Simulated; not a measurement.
## Honeycomb AsSb monolayer in a perpendicular field

Wanted: the out-of-plane response of the honeycomb AsSb monolayer. A positive field points along +c.

Method: plane-wave DFT, PBE-D3(BJ), built-in PAW, in the first sound run; inputs show where later runs differ.

Most raw output is cut from this account.

## Step 1: Starting point

The cell holds 2 atoms: 1 Sb and 1 As. Its edges and angles: a = 3.860 Å, b = 3.860 Å, c = 34.020 Å, α = 90.0°, β = 90.0°, γ = 120.0°. Vacuum lies along c.

## Step 2: Relaxing the slab

The starting cell is a guess, so the in-plane lattice and the atoms are relaxed first, with the slab cut off from its images along the normal.

File input.yaml:

```yaml
crystal:
  lattice:
    - [3.86, 0.0, 0.0]
    - [-1.93, 3.3428580586, 0.0]
    - [0.0, 0.0, 34.0199999988]
  atoms:
    - { symbol: Sb, position: [0.6666666667, 0.3333333333, 0.4776601999] }
    - { symbol: As, position: [0.3333333333, 0.6666666667, 0.5223398001] }
  periodic: [true, true, false]
kpoints:
  mp_grid: { grid: [12, 12, 1] }
hamiltonian:
  xc: pbe
  dispersion: d3bj
scf:
  occupations: { method: fermi_dirac, width: 0.05 }
  convergence: { dr2_threshold: 1.0e-09 }
relax:
  f_tol: 0.004
  max_steps: 90
  cell: {}
output:
  write_potential: true
  write_density: true
  volumetric_format: npy
```

The run is started by

```sh
dft run input.yaml --threads 2 --pin off --max-ram 3072MiB --backend cpu --events-out ev --progress --plain --runs-dir out
```

Wall time 44 s (2 threads of Arm Neoverse V1, shared host); peak memory 0.64 GiB; 87 s of CPU time.

The steps of the relaxation:

```
step  energy less that of the first step (eV)  largest force component (eV/Å)  volume (Å³)
   1                                   0.0000                          0.1264       438.97
   2                                   0.0000                          0.2865       434.56
   3                                  -0.0025                          0.0135       436.81
   4                                  -0.0047                          0.0218       431.22
   5                                  -0.0048                          0.0024       430.50
  6*                                  -0.0046                          0.0024       430.50
```

Relaxation steps marked * repeat the geometry before them on a plane-wave basis chosen anew for their cell, so energy and pressure can jump there. Relaxation step 2 was tried and not accepted.

Forces are held to the 6 operations that the run works with; a distortion that breaks them can't arise in this run.

```
cell as run  before  after  change
      a (Å)   3.860  3.823  -1.0 %
      b (Å)   3.860  3.823  -1.0 %
```

The relaxed structure:

```cif
data_structure
_symmetry_space_group_name_H-M 'P 1'
_symmetry_Int_Tables_number 1
_cell_length_a 3.8225
_cell_length_b 3.8225
_cell_length_c 34.0200
_cell_angle_alpha 90.000
_cell_angle_beta 90.000
_cell_angle_gamma 120.000
_cell_volume 430.50
loop_
_atom_site_label
_atom_site_type_symbol
_atom_site_fract_x
_atom_site_fract_y
_atom_site_fract_z
_atom_site_occupancy
Sb1 Sb 0.66667 0.33333 0.47766 1
As2 As 0.33333 0.66667 0.52234 1
```

The lattice constant a goes from 3.860 to 3.823 Å.

## Step 3: Single point, field 0, start network

A sawtooth potential applies the field, turning back in the middle of the vacuum. With the dipole correction the typed value is the field outside the slab. The induced dipole is small, so the SCF threshold is tight.

The cell differs from the one that the last finished run ended in (c 34.020 → 19.520 Å).

File input.yaml:

```yaml
crystal:
  lattice:
    - [3.8225458115, 0.0, 0.0]
    - [-1.9112729057, 3.3104217799, 0.0]
    - [0.0, 0.0, 19.5198501215]
  atoms:
    - { symbol: Sb, position: [0.6666666667, 0.3333333333, 0.461069114] }
    - { symbol: As, position: [0.3333333333, 0.6666666667, 0.538930886] }
kpoints:
  mp_grid: { grid: [12, 12, 1] }
  band_path:
    path: [[0, 0, 0], [0.5, 0, 0], [0.33333333, 0.33333333, 0], [0, 0, 0]]
    npoints: 16
hamiltonian:
  xc: pbe
  dispersion: d3bj
scf:
  occupations: { method: fermi_dirac, width: 0.02585 }
  convergence: { dr2_threshold: 1.0e-10 }
efield:
  axis: 3
  dipole_correction: true
  ramp_position: 0.97
  ramp_width: 0.06
  amplitude: 0
output:
  dos: { projected: true, e_range: [-6, 5] }
  bader: true
  write_potential: true
  write_density: true
  volumetric_format: npy
  elf: true
```

Elapsed: 18 s, on 2 threads; peak memory 0.47 GiB; 36 s of CPU time.

This step gave:

```
gap on the k-mesh                  : 1.402 eV
dipole along the normal            : -0.02432 e·Å
gap along the path                 : 1.397 eV
smallest direct gap along the path : 1.823 eV
step between the vacuum levels     : 0.3477 eV
ionisation energy, upper face      : 5.212 eV
electron affinity, upper face      : 3.814 eV
ionisation energy, lower face      : 4.864 eV
gap, the smaller of path and mesh  : 1.397 eV
```

Running mean over a fixed 2.7 Å (it still follows the layers) of the planar mean; the ramp of the sawtooth is left out. Table of electron's electrostatic potential energy less the Fermi level by z:

```
z (Å)  electron's electrostatic potential energy less the Fermi level (eV)
  3.0                                                                 4.18
  3.5                                                                 4.18
  4.0                                                                 4.18
  4.5                                                                 4.17
  5.0                                                                 4.17
  5.5                                                                 4.15
  6.0                                                                 4.07
  6.5                                                                 3.80
  7.0                                                                 2.85
  7.5                                                                 1.07
  8.0                                                               -0.968
  8.5                                                                -2.84
  9.0                                                                -4.17
  9.5                                                                -4.70
 10.0                                                                -4.20
 10.5                                                                -2.49
 11.0                                                               -0.517
 11.5                                                                 1.27
 12.0                                                                 2.52
 12.5                                                                 3.63
 13.0                                                                 4.29
 13.5                                                                 4.47
 14.0                                                                 4.51
 14.5                                                                 4.52
 15.0                                                                 4.52
 15.5                                                                 4.52
 16.0                                                                 4.52
 16.5                                                                 4.52
```

The density of states has structure finer than the step of the table below, so its rows give means over 0.2 eV, whole bins alone (the curve runs from -6 to 2.71 eV). Peaks (eV: height): -4.07: 13.6, -3.08: 3.31, -2.22: 4.42, -1.26: 8.15, 1.47: 3.27, 2.38: 3.58.

The density of states by energy, zero at the Fermi level of the run, which the smearing sets inside the gap; means over each step:

```
energy (eV)  density of states (states/eV a cell)
       -4.8                                     0
       -4.6                                 0.315
       -4.4                                 0.624
       -4.2                                 0.925
       -4.0                                  4.82
       -3.8                                  1.24
       -3.6                                 0.544
       -3.4                                  1.10
       -3.2                                  1.62
       -3.0                                  1.82
       -2.8                                  1.16
       -2.6                                  1.31
       -2.4                                  1.46
       -2.2                                  2.84
       -2.0                                  1.97
       -1.8                                  1.70
       -1.6                                  1.63
       -1.4                                  2.41
       -1.2                                  2.91
       -1.0                                 0.343
       -0.8                                 0.258
       -0.6                               0.00313
       -0.4                                     0
       -0.2                                     0
        0.0                                     0
        0.2                                     0
        0.4                                     0
        0.6                                     0
        0.8                                 0.496
        1.0                                  1.57
        1.2                                  2.14
        1.4                                  2.96
        1.6                                  2.17
        1.8                                 0.578
        2.0                                 0.100
        2.2                                 0.798
        2.4                                  2.75
        2.6                                  2.91
```

Projected DOS per atom over height of the atomic layer and energy from the Fermi level. Layers: Sb As from below.

Ten even steps from '_' (0.00 states/eV) to '@' (1.60 states/eV), each cell a mean:
```
@@##
....
----
##%%
----
____
____
____
____
..::
##%%
++++
****
--==
==++
::--
====
++++
____
____
____
____
```
Columns: height of the atomic layer (Å) from 9 to 10.5; rows upwards: energy from the Fermi level (eV) from -5.96 to 2.68.

The electronic bands at the labelled points (eV, zero at the Fermi level of the run, which the smearing sets inside the gap):

```
  point  band 12  band 13  band 14  band 15  band 16  band 17  band 18  band 19
      Γ    -7.53    -1.40    -0.69    -0.69     1.14     2.64     2.64     3.74
halfway    -7.62    -3.63    -1.72    -1.26     0.86     3.16     3.36     4.50
      M    -8.93    -3.97    -2.39    -2.27     1.05     2.10     3.37     4.90
halfway    -8.99    -4.18    -3.03    -2.25     1.47     2.67     3.02     5.41
      K    -9.19    -4.67    -2.83    -2.46     0.92     2.98     3.69     6.61
halfway    -7.74    -3.65    -2.73    -1.24     1.73     2.48     3.52     4.82
      Γ    -7.53    -1.40    -0.69    -0.69     1.14     2.64     2.64     3.74
```

Electrostatic potential energy in the ca plane at fractional y = 0.333, with atoms of Sb within 0.2 Å of it. With pseudopotentials it is smooth inside the atoms' cores, unlike the true potential.

Ten even steps from '0' (-27 eV) to '9' (3 eV), each cell a mean:
```
99999999999999999864346889999999999999999999
99999999999999999720002689999999999999999999
99999999999999998500000589999999999999999999
99999999999999998500000589999999999999999999
99999999999999999620002689999999999999999999
99999999999999999863236789999999999999999999
99999999999999999987778888999999999999999999
99999999999999999999888777899999999999999999
99999999999999999999988767899999999999999999
99999999999999999988788878899999999999999999
```
Columns run along c (16.0 Å, from fractional 0.09 to 0.91 of the cell; values clipped at the 3rd and 97th percentile), rows up along a (3.8 Å). Atoms in or near the plane, at fractional coordinates: Sb at (0.46, 0.67).

ELF in the ca plane at fractional y = 0.333, with atoms of Sb within 0.2 Å of it. It is the smooth field of the valence electrons, not physical close to the nuclei.

Ten even steps from '0' (0.00) to '9' (0.86), each cell a mean:
```
00000000000002468865445654321000000000000000
00000000000024799853123442100000000000000000
00000000000136899730002331000000000000000000
00000000000136899730002331000000000000000000
00000000000025799852123442100000000000000000
00000000000002478864445654321000000000000000
00000000000000124555456666653200000000000000
00000000000000000112345667775310000000000000
00000000000000000011245667775310000000000000
00000000000000123454456666654210000000000000
```
Columns run along c (16.0 Å, from fractional 0.09 to 0.91 of the cell), rows up along a (3.8 Å). Atoms in or near the plane, at fractional coordinates: Sb at (0.46, 0.67).

Valence density in the ca plane at fractional y = 0.333, with atoms of Sb within 0.2 Å of it. It is the smooth field of the valence electrons, not physical close to the nuclei.

Ten steps, logarithmic in the rise over the least value, from '0' (0 e/Å³) to '9' (17 e/Å³), each cell a mean:
```
00000000000000000122322211000000000000000000
00000000000000001235653210000000000000000000
00000000000000001248984210000000000000000000
00000000000000001258985210000000000000000000
00000000000000001236763210000000000000000000
00000000000000000123332211000000000000000000
00000000000000000011112211100000000000000000
00000000000000000000111221100000000000000000
00000000000000000000111221100000000000000000
00000000000000000011111211100000000000000000
```
Columns run along c (16.0 Å, from fractional 0.09 to 0.91 of the cell), rows up along a (3.8 Å). Atoms in or near the plane, at fractional coordinates: Sb at (0.46, 0.67).

The gap is 1.40 eV, with the valence edge 5.21 eV and the conduction edge 3.81 eV under the upper vacuum level. Spin-orbit coupling, left out in this run, matters for the bands of elements this heavy.

## Step 4: Atoms held, field 0.1 V/Å

Changes to input.yaml since step 3:

```diff
@@ -22,8 +22,6 @@
   dipole_correction: true
-  ramp_position: 0.97
-  ramp_width: 0.06
-  amplitude: 0
+  ramp_position: 0.9431
+  ramp_width: 0.1035
+  amplitude: 0.1
 output:
-  dos: { projected: true, e_range: [-6, 5] }
-  bader: true
   write_potential: true
@@ -31,2 +29 @@
   volumetric_format: npy
-  elf: true
```

Wall time 9.8 s (2 threads); peak memory 0.47 GiB.

The dipole is 0.00562 e·Å, 0.0299 e·Å from its value without field, and the gap 1.397 eV.

## Step 5: Atoms held, field -0.1 V/Å

Changes to input.yaml since step 4:

```diff
@@ -24,3 +24,3 @@
   ramp_width: 0.1035
-  amplitude: 0.1
+  amplitude: -0.1
 output:
```

Run time: 9.9 s. Hardware: 2 threads; peak memory 0.46 GiB.

The dipole is -0.0542 e·Å, -0.0299 e·Å from its value without field, and the gap 1.397 eV.

## Step 6: Atoms held, field 0.5 V/Å

Changes to input.yaml since step 5:

```diff
@@ -22,5 +22,5 @@
   dipole_correction: true
-  ramp_position: 0.9431
-  ramp_width: 0.1035
-  amplitude: -0.1
+  ramp_position: 0.8595
+  ramp_width: 0.2708
+  amplitude: 0.5
 output:
```

The job ended after 10 s (2 threads; peak memory 0.47 GiB; 21 s of CPU time).

The dipole is 0.126 e·Å, 0.151 e·Å from its value without field, and the gap 1.395 eV.

## Step 7: Single point, field -0.3 V/Å

Changes to input.yaml since step 6:

```diff
@@ -22,6 +22,8 @@
   dipole_correction: true
-  ramp_position: 0.8595
-  ramp_width: 0.2708
-  amplitude: 0.5
+  ramp_position: 0.9395
+  ramp_width: 0.1108
+  amplitude: -0.3
 output:
+  dos: { projected: true, e_range: [-6, 5] }
+  bader: true
   write_potential: true
@@ -29 +31,2 @@
   volumetric_format: npy
+  elf: true
```

Wall time 19 s (2 threads); peak memory 0.48 GiB; 37 s of CPU time.

The dipole is -0.114 e·Å, -0.0897 e·Å from its value without field, and the gap 1.396 eV.

## Step 8: Response, atoms held

This step: plane-wave DFT, PBE-D3(BJ), built-in PAW; response to a field along the normal, atoms held.

The dipoles give the slope, and the difference of two potentials shows where the field is screened.

This step gave:

* equivalent conductor thickness p/(ε₀AE): 4.279 Å
* distance between the outer atoms: 1.520 Å

Table of dipole of the cell by applied field:

```
applied field (V/Å)  dipole of the cell (e·Å)
             -0.300                    -0.114
             -0.100                   -0.0542
              0.000                   -0.0243
              0.100                   0.00562
              0.500                     0.126
```

Local field over the applied field, running mean. From the potentials at -0.1 and 0.1 V/Å; running mean over 2.5 Å. Local field over applied field against z:

```
z (Å)  local field over applied field
 4.05                           0.998
 4.48                           0.995
 4.77                           0.991
 5.21                           0.979
 5.64                           0.956
 6.07                           0.909
 6.36                           0.858
 6.80                           0.748
 7.23                           0.608
 7.66                           0.459
 7.95                           0.358
 8.39                           0.216
 8.82                           0.103
 9.11                          0.0544
 9.54                          0.0226
 9.98                          0.0301
10.41                          0.0836
10.70                           0.150
11.13                           0.284
11.57                           0.438
11.86                           0.543
12.29                           0.693
12.72                           0.821
13.16                           0.908
13.45                           0.943
13.88                           0.974
14.31                           0.989
14.75                           0.995
15.04                           0.997
15.47                           0.999
```

Electrons, planar mean, per unit field. Table of induced electron density by z:

```
z (Å)  induced electron density (e/Å³ per V/Å)
 4.05                                   1.0e-5
 4.48                                   2.5e-5
 4.77                                   4.4e-5
 5.21                                   1.0e-4
 5.64                                   2.2e-4
 6.07                                   4.8e-4
 6.36                                   7.6e-4
 6.80                                  0.00148
 7.23                                  0.00252
 7.66                                  0.00325
 7.95                                  0.00287
 8.39                                  0.00105
 8.82                                   9.5e-4
 9.11                                   8.5e-4
 9.54                                   3.4e-4
 9.98                                  -4.4e-4
10.41                                  -8.4e-4
10.70                                 -0.00118
11.13                                 -0.00214
11.57                                 -0.00340
11.86                                 -0.00306
12.29                                 -0.00192
12.72                                  -1.0e-3
13.16                                  -4.8e-4
13.45                                  -2.8e-4
13.88                                  -1.3e-4
14.31                                  -5.3e-5
14.75                                  -2.2e-5
15.04                                  -1.2e-5
15.47                                  -4.7e-6
```

The smaller of the gaps on the path and on the k-mesh, counted as 0 under 0.03 eV. The gap stays at 1.40 eV for applied field from -0.3 to 0.5 V/Å.

By hand: between -0.1 and 0.1 V/Å the dipole changes by 0.05985 e·Å, a slope of 0.2992 e·Å²/V. A perfect conductor of thickness t has p = ε₀AEt, so t = 180.95 × 0.2992 / 12.654 = 4.28 Å (e/ε₀ = 180.95 V·Å, A in Å²).

The induced dipole is that of a conductor 4.28 Å thick.

## Step 9: Relaxing in the field, field 0.1 V/Å

This step: plane-wave DFT, PBE-D3(BJ), built-in PAW.

Now the atoms may follow the field. A weak field makes forces of meV/Å to tens of meV/Å, so the force tolerance is set well below the usual one.

input.yaml, the sections that differ from step 7:

```yaml
kpoints:
  mp_grid: { grid: [12, 12, 1] }
efield:
  axis: 3
  dipole_correction: true
  ramp_position: 0.9431
  ramp_width: 0.1035
  amplitude: 0.1
relax:
  f_tol: 0.001
  max_steps: 60
output:
  write_potential: true
  write_density: true
  volumetric_format: npy
# crystal, hamiltonian, scf: as in step 7
```

Elapsed: 6.1 s, on 2 threads; peak memory 0.47 GiB; 12 s of CPU time.

Hardly anything moved in the relaxation; the energy changed by under 0.2 meV an atom.

This step gave:

| Property | Result |
| --- | --- |
| gap on the k-mesh | 1.403 eV |
| dipole along the normal | 0.005622 e·Å |

The dipole is 0.00562 e·Å, 0.0299 e·Å from its value without field, and the gap on the mesh 1.403 eV.

(Part 1 of 2 ends here.)

[Logs are printed without paths, hosts, clocks, repeated set-up lines and the standing remarks that a program may print on its own settings, such as how far it seeks lower states.]

[Hosts, paths, dates, database ids (printed as entryN), source tags and the programs' standing remarks are cut or masked in the printed files.]

[Maps of the electrostatic potential energy from the program leave out the sawtooth potential of an applied field or a dipole correction, so their vacuum need not be flat; planar profiles and work functions include it.]

[The density of states shown here was stored with 400 of the rows of the run's finer table, so its peaks can read low, often by over a quarter, or be missed, and its means over a window can be off by a tenth or more.]
